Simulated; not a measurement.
## What NaNF6 (built on the sites of a database entry of NaSbF6) distorts into

Wanted: the energy along a soft mode of NaNF6 (built on the sites of a database entry of NaSbF6) and the structure at the end.

Program: an electronic-structure code. Level of theory: DFT PBEsol, scalar-relativistic, plane waves, PAW. Results are calculated unless marked as measured.

Most raw output is cut from this account.

The structure was built from a prototype and need not be the compound's stable phase.

## Step 1: Starting point

It takes space group Fm-3m (No. 225, cubic). The conventional cell has a = 7.777 Å, b = 7.777 Å, c = 7.777 Å, α = 90.00°, β = 90.00°, γ = 90.00°. Nearest to Na lie 6 F at 2.33 Å. Nearest to N lie 6 F at 1.55 Å. F has 1 N at 1.55 Å and 1 Na at 2.33 Å nearest. Farther neighbours and most contacts between anions are not listed.

Coordinates:

```cif
data_structure
_symmetry_space_group_name_H-M 'P 1'
_symmetry_Int_Tables_number 1
_cell_length_a 5.4989
_cell_length_b 5.4989
_cell_length_c 5.4989
_cell_angle_alpha 60.000
_cell_angle_beta 60.000
_cell_angle_gamma 60.000
_cell_volume 117.58
loop_
_atom_site_label
_atom_site_type_symbol
_atom_site_fract_x
_atom_site_fract_y
_atom_site_fract_z
_atom_site_occupancy
Na1 Na 0.50000 0.50000 0.50000 1
N2 N 0.00000 0.00000 0.00000 1
F3 F 0.80014 0.19986 0.19986 1
F4 F 0.19986 0.80014 0.19986 1
F5 F 0.19986 0.80014 0.80014 1
F6 F 0.80014 0.19986 0.80014 1
F7 F 0.19986 0.19986 0.80014 1
F8 F 0.80014 0.80014 0.19986 1
```

## Step 2: The dispersion

The cell comes from relaxations at this level that are not shown. Stability and thermal properties need the whole zone. Linear response on a 2×2×2 q mesh gives force constants as far as a supercell of that size would, and the tensors from the zone-centre run are typed in so that the long-range dipole term is interpolated apart.

input.yaml

```yaml
crystal:
  lattice:
    - [0.0, 3.8883187031, 3.8883187031]
    - [3.8883187031, 0.0, 3.8883187031]
    - [3.8883187031, 3.8883187031, 0.0]
  atoms:
    - { symbol: Na, position: [0.5, 0.5, 0.5] }
    - { symbol: "N", position: [0.0, 0.0, 0.0] }
    - { symbol: F, position: [0.8001369953, 0.1998630047, 0.1998630047] }
    - { symbol: F, position: [0.1998630047, 0.8001369953, 0.1998630047] }
    - { symbol: F, position: [0.1998630047, 0.8001369953, 0.8001369953] }
    - { symbol: F, position: [0.8001369953, 0.1998630047, 0.8001369953] }
    - { symbol: F, position: [0.1998630047, 0.1998630047, 0.8001369953] }
    - { symbol: F, position: [0.8001369953, 0.8001369953, 0.1998630047] }
kpoints:
  mp_grid: { grid: [6, 6, 6] }
hamiltonian:
  xc: pbesol
scf:
  occupations: { method: fixed }
output:
  eigenvalues: true
phonons:
  method: dfpt
  qmesh: [2, 2, 2]
  temperatures: { t_max: 1000, t_step: 50 }
  qpath:
    path:
      - [[0.0, 0.0, 0.0], [0.5, 0.0, 0.5], [0.625, 0.25, 0.625]]
      - [[0.375, 0.375, 0.75], [0.0, 0.0, 0.0], [0.5, 0.5, 0.5], [0.5, 0.25, 0.75], [0.5, 0.0, 0.5]]
    npoints: 10
  non_analytic_term:
    high_frequency_dielectric_tensor: [[1.9293, 0.0, 0.0], [0.0, 1.9293, 0.0], [0.0, 0.0, 1.9293]]
    born_effective_charges:
      - { species: Na, tensor: [[1.2919, 0.0, 0.0], [0.0, 1.2919, 0.0], [0.0, 0.0, 1.2919]] }
      - { species: "N", tensor: [[3.3514, 0.0, 0.0], [0.0, 3.3514, 0.0], [0.0, 0.0, 3.3514]] }
      - { species: F, tensor: [[-1.6037, 0.0, 0.0], [0.0, -0.359, 0.0], [0.0, 0.0, -0.359]] }
      - { species: F, tensor: [[-0.359, 0.0, 0.0], [0.0, -1.6037, 0.0], [0.0, 0.0, -0.359]] }
      - { species: F, tensor: [[-1.6037, 0.0, 0.0], [0.0, -0.359, 0.0], [0.0, 0.0, -0.359]] }
      - { species: F, tensor: [[-0.359, 0.0, 0.0], [0.0, -1.6037, 0.0], [0.0, 0.0, -0.359]] }
      - { species: F, tensor: [[-0.359, 0.0, 0.0], [0.0, -0.359, 0.0], [0.0, 0.0, -1.6037]] }
      - { species: F, tensor: [[-0.359, 0.0, 0.0], [0.0, -0.359, 0.0], [0.0, 0.0, -1.6037]] }
    source: "zone-centre run at this cell"
```

Launch:

```console
dft run input.yaml --threads 8 --pin off --max-ram 14336MiB --backend cpu --events-out ev --progress --plain --runs-dir out
```

Elapsed: 60 s, on 8 threads of Arm Neoverse V2, shared host; peak memory 1.4 GiB; 7.4 min of CPU time.

This step gave:

```yaml
gap_on_the_k_mesh: 1.878 eV
volume_per_atom: 14.70 Å³
sum_rule_residual_before_enforcement: 2.46e-4 eV/Å²
lowest_frequency_on_the_path: -69.87 cm⁻¹
point_group: m-3m
highest_frequency_on_the_path_or_at_a_solved_wavevector: 783.5 cm⁻¹
highest_optical_mode_at_the_zone_centre_no_lo_to_term: 691.2 cm⁻¹
lowest_optical_zone_centre_mode: -69.87 cm⁻¹
lowest_mode_on_the_q_mesh_acoustic_modes_at_gamma_apart: -69.87 cm⁻¹
```

Frequencies (cm⁻¹) solved at each irreducible wavevector; negative means imaginary. Frequencies by wavevector, by row:

```
q in reciprocal lattice units  star  mode 1  mode 2  mode 3  mode 4  mode 22  mode 23  mode 24
                        0 0 0     1   -69.9   -69.9   -69.9       0    691.2    691.2    691.2
                     0 0 -0.5     4   -69.4   -69.4   -67.5      42    676.2    676.2    781.4
                  0 -0.5 -0.5     3   -69.6   -63.8   -63.8   -15.1    696.6    696.6    715.9
```

Interpolated from a 2×2×2 q mesh, with the LO-TO term (at Γ the limit along the path; where Γ stands inside the path, tables give the limit on arrival). The phonon branches at the labelled points (cm⁻¹):

```
    point  branch 1  branch 2  branch 3  branch 4  branch 21  branch 22  branch 23  branch 24
        Γ       -70       -70       -70         0        617        691        691        784
  halfway       -70       -68       -68         5        617        695        695        751
        X       -70       -64       -64       -15        616        697        697        716
  halfway       -70       -64       -64       -12        616        694        702        714
        U       -69       -66       -65         2        617        686        709        716
jump to K       -69       -66       -65         2        617        686        709        716
  halfway       -69       -69       -68         9        618        677        697        768
        Γ       -70       -70       -70         0        617        691        691        784
  halfway       -70       -70       -69        33        618        684        684        782
        L       -69       -69       -68        42        618        676        676        781
  halfway       -69       -68       -66        44        617        681        691        750
        W       -68       -68       -64         4        617        700        705        705
  halfway       -69       -65       -64       -10        617        698        699        712
        X       -70       -64       -64       -15        616        697        697        716
```

Symmetry leaves 3 wavevectors to solve. The lowest mode among them, the acoustic zeros apart, lies at Γ and is imaginary, 69.9i cm⁻¹, so the energy falls along it.

## Step 3: The mode frozen in, largest atomic shift 0 Å

The mode followed lies at Γ with frequency 69.9i cm⁻¹ and is 3-fold degenerate, the softest among the wavevectors solved. At small amplitude the distorted cell has space group no. 148 by a symmetry search on the positions. The undistorted cell that holds it gives the zero of energy on the same k mesh.

input.yaml, the sections that differ from step 2:

```yaml
scf:
  occupations: { method: gaussian, width: 0.02 }
output:
  forces: true
  stress: true
  eigenvalues: true
# crystal, kpoints, hamiltonian: as in step 2
# phonons: removed
```

Run time: 0.67 s. Hardware: 8 threads; peak memory 0.48 GiB.

Numbers from this step:

- pressure: 0.006614 GPa
- energy from the undistorted cell: 0 meV/atom

At this level the gap is 1.88 eV on the k-mesh of the self-consistent run, which can miss the band edges.

## Step 4: The mode frozen in, largest atomic shift 0.22 Å

The atoms are moved along the unstable eigenvector, the largest shift by 0.22 Å, with the cell fixed.

input.yaml, the sections that differ from step 3:

```yaml
crystal:
  lattice:
    - [0.0, 3.8883187031, 3.8883187031]
    - [3.8883187031, 0.0, 3.8883187031]
    - [3.8883187031, 3.8883187031, 0.0]
  atoms:
    - { symbol: Na, position: [0.5, 0.5, 0.5] }
    - { symbol: "N", position: [0.0, 0.0, 0.0] }
    - { symbol: F, position: [0.7601290886, 0.1998630047, 0.1998630047] }
    - { symbol: F, position: [0.1998630047, 0.840144902, 0.1998630047] }
    - { symbol: F, position: [0.2398709114, 0.8001369953, 0.8001369953] }
    - { symbol: F, position: [0.8001369953, 0.159855098, 0.8001369953] }
    - { symbol: F, position: [0.159855098, 0.2398709114, 0.8001369953] }
    - { symbol: F, position: [0.840144902, 0.7601290886, 0.1998630047] }
# kpoints, hamiltonian, scf, output: as in step 3
```

It took 1.3 s on 8 threads; peak memory 0.56 GiB.

This step gave:

| Item | Value |
| --- | --- |
| pressure | -1.578 GPa |
| gap on the k-mesh | 1.752 eV |
| energy from the undistorted cell | -3.155 meV/atom |

The energy, extrapolated to zero smearing, is -3.15 meV/atom against the undistorted cell.

The run ends at a pressure of -1.58 GPa, with forces up to 0.37 eV/Å.

## Step 5: Energy along the mode, all amplitudes (two of the runs are shown above)

An imaginary frequency means negative curvature, so the energy should fall and then rise again as anharmonic terms take over.

Numbers from this step:

| Quantity | Value |
| --- | --- |
| depth at the lowest point sampled | 3.155 meV/atom |
| largest atomic shift at that point | 0.22 Å |

Table of energy from the parent by largest atomic shift:

| largest atomic shift (Å) | energy from the parent (meV/atom) |
| --- | --- |
| 0.000 | 0 |
| 0.040 | -0.201 |
| 0.080 | -0.761 |
| 0.140 | -1.99 |
| 0.220 | -3.15 |
| 0.320 | -0.358 |
| 0.450 | 18.9 |

Displacement at unit largest shift by atom:

| atom | x (Å) | y (Å) | z (Å) | size |
| --- | --- | --- | --- | --- |
| Na1 | 0.000 | 0.000 | 0.000 | 0.000 |
| N2 | 0.000 | 0.000 | 0.000 | 0.000 |
| F3 | 0.000 | -0.707 | -0.707 | 1.000 |
| F4 | 0.707 | 0.000 | 0.707 | 1.000 |
| F5 | 0.000 | 0.707 | 0.707 | 1.000 |
| F6 | -0.707 | 0.000 | -0.707 | 1.000 |
| F7 | 0.707 | -0.707 | 0.000 | 1.000 |
| F8 | -0.707 | 0.707 | 0.000 | 1.000 |

The lowest of the steps tried is at 0.22 Å, 3.15 meV/atom below the parent; the bottom of the well need not coincide with a step.

## Step 6: Relaxing from the distorted cell

Starting from the lowest point found, all atoms and the cell are let go, so that strain and other modes of the same symmetry can join in.

Edit input.yaml of step 4 so:

```diff
@@ -19,3 +19,3 @@
 scf:
-  occupations: { method: gaussian, width: 0.02 }
+  occupations: { method: fixed }
 output:
@@ -24 +24,6 @@
   eigenvalues: true
+relax:
+  adjacent_minimum: "off"
+  f_tol: 0.002
+  max_steps: 120
+  cell: { stress_tol: 0.03 }
```

The job ended after 29 s (8 threads; peak memory 0.59 GiB; 3.4 min of CPU time).

Relaxation path (22 of 23):

```
step  energy less that of the first step (eV)  largest force component (eV/Å)  pressure (GPa)  volume (Å³)
   1                                   0.0000                          0.3375           -1.58       117.58
   2                                  -0.0316                          0.1894           -0.84       116.40
   3                                  -0.0922                          0.0985            0.23       113.58
   4                                  -0.2063                          0.1862           -0.74       109.18
   5                                  -0.2175                          0.1776           -0.68       108.61
   6                                  -0.3170                          0.2793           -1.24       102.40
   7                                  -0.3620                          0.0704           -0.37       100.60
   8                                  -0.3827                          0.0099            0.03        98.59
   9                                  -0.3846                          0.0061           -0.02        98.49
  10                                  -0.3880                          0.0021           -0.05        98.06
  11                                  -0.3902                          0.0031            0.00        97.71
 13*                                  -0.3533                          0.0019           -0.84        97.70
  14                                  -0.3800                          0.0032           -0.15        94.68
  15                                  -0.3825                          0.0006           -0.04        94.27
  16                                  -0.3837                          0.0005            0.00        94.06
 17*                                  -0.3668                          0.0013           -0.27        94.06
  18                                  -0.3742                          0.0064            0.04        92.96
  19                                  -0.3741                          0.0023           -0.01        92.97
  20                                  -0.3741                          0.0000            0.00        92.97
 21*                                  -0.3683                          0.0003           -0.06        92.97
  22                                  -0.3696                          0.0002           -0.01        92.76
 23*                                  -0.3684                          0.0002           -0.01        92.76
```

Relaxation steps marked * repeat the geometry before them on a plane-wave basis chosen anew for their cell, so energy and pressure can jump there. Other such steps can lie between the rows shown.

Forces are held to the 6 operations that the run works with; a distortion that breaks them can't arise in this run.

```csv
"conventional cell, symmetrised",before,after,change
a (Å),5.499,4.923,-10.5 %
b (Å),5.499,4.923,-10.5 %
c (Å),13.470,13.259,-1.6 %
volume (Å³/atom),14.70,11.60,-21.1 %
```

The atoms that moved most (Å, as changes of fractional coordinates times the final cell):

```csv
atom,dx,dy,dz,length
F4,0.552,-0.145,0.378,0.685
F7,0.378,-0.552,-0.145,0.685
F3,-0.145,-0.378,-0.552,0.685
F5,0.145,0.378,0.552,0.685
F8,-0.378,0.552,0.145,0.685
F6,-0.552,0.145,-0.378,0.685
```

The relaxed structure:

```cif
data_structure
_symmetry_space_group_name_H-M 'P 1'
_symmetry_Int_Tables_number 1
_cell_length_a 4.9230
_cell_length_b 4.9230
_cell_length_c 5.2547
_cell_angle_alpha 62.067
_cell_angle_beta 62.067
_cell_angle_gamma 60.000
_cell_volume 92.76
loop_
_atom_site_label
_atom_site_type_symbol
_atom_site_fract_x
_atom_site_fract_y
_atom_site_fract_z
_atom_site_occupancy
Na1 Na 0.50000 0.50000 0.50000 1
N2 N 0.00000 0.00000 0.00000 1
F3 F 0.64752 0.15421 0.20351 1
F4 F 0.15421 0.99476 0.20351 1
F5 F 0.35248 0.84579 0.79649 1
F6 F 0.84579 0.00524 0.79649 1
F7 F 0.00524 0.35248 0.79649 1
F8 F 0.99476 0.64752 0.20351 1
```

Numbers from this step:

```
pressure          : -0.01286 GPa
gap on the k-mesh : 2.100 eV
volume per atom   : 11.60 Å³
```

The distorted start has space group R-3; the relaxation ends in R-3.

## Step 7: The new phase in its own primitive cell

The relaxed structure is symmetrised, reduced to its primitive cell and relaxed tightly, as its phonons need.

input.yaml

```yaml
crystal:
  lattice:
    - [2.4615223366, 1.4211605836, 4.4195864975]
    - [-2.4615223366, 1.4211605836, 4.4195864975]
    - [0.0, -2.8423211673, 4.4195864975]
  atoms:
    - { symbol: Na, position: [0.5, 0.5, 0.5] }
    - { symbol: "N", position: [0.0, 0.0, 0.0] }
    - { symbol: F, position: [0.3524763494, 0.8457908373, 0.005244286] }
    - { symbol: F, position: [0.8457908373, 0.005244286, 0.3524763494] }
    - { symbol: F, position: [0.6475236506, 0.1542091627, 0.994755714] }
    - { symbol: F, position: [0.1542091627, 0.994755714, 0.6475236506] }
    - { symbol: F, position: [0.994755714, 0.6475236506, 0.1542091627] }
    - { symbol: F, position: [0.005244286, 0.3524763494, 0.8457908373] }
kpoints:
  mp_grid: { grid: [6, 6, 6] }
hamiltonian:
  xc: pbesol
scf:
  occupations: { method: fixed }
output:
  forces: true
  stress: true
  eigenvalues: true
relax:
  adjacent_minimum: "off"
  f_tol: 0.001
  max_steps: 60
  cell: { stress_tol: 0.01 }
```

Wall time 5.4 s (8 threads); peak memory 0.53 GiB; 39 s of CPU time.

Little changed from the start: no atom moved by 0.005 Å and no cell edge by 0.1 %.

Numbers from this step:

- pressure: -0.002490 GPa
- gap on the k-mesh: 2.099 eV
- volume per atom: 11.59 Å³
- direct gap on mesh: 2.268 eV

The largest force component left is 0.13 meV/Å and the pressure is -0.002 GPa, within the tolerances set. The cell now holds 11.59 Å³/atom.

(Part 1 of 2 ends here.)

[Logs are printed without paths, hosts, clocks, repeated set-up lines and the standing remarks that a program may print on its own settings, such as how far it seeks lower states.]

[Hosts, paths, dates, database ids (printed as entryN), source tags and the programs' standing remarks are cut or masked in the printed files.]
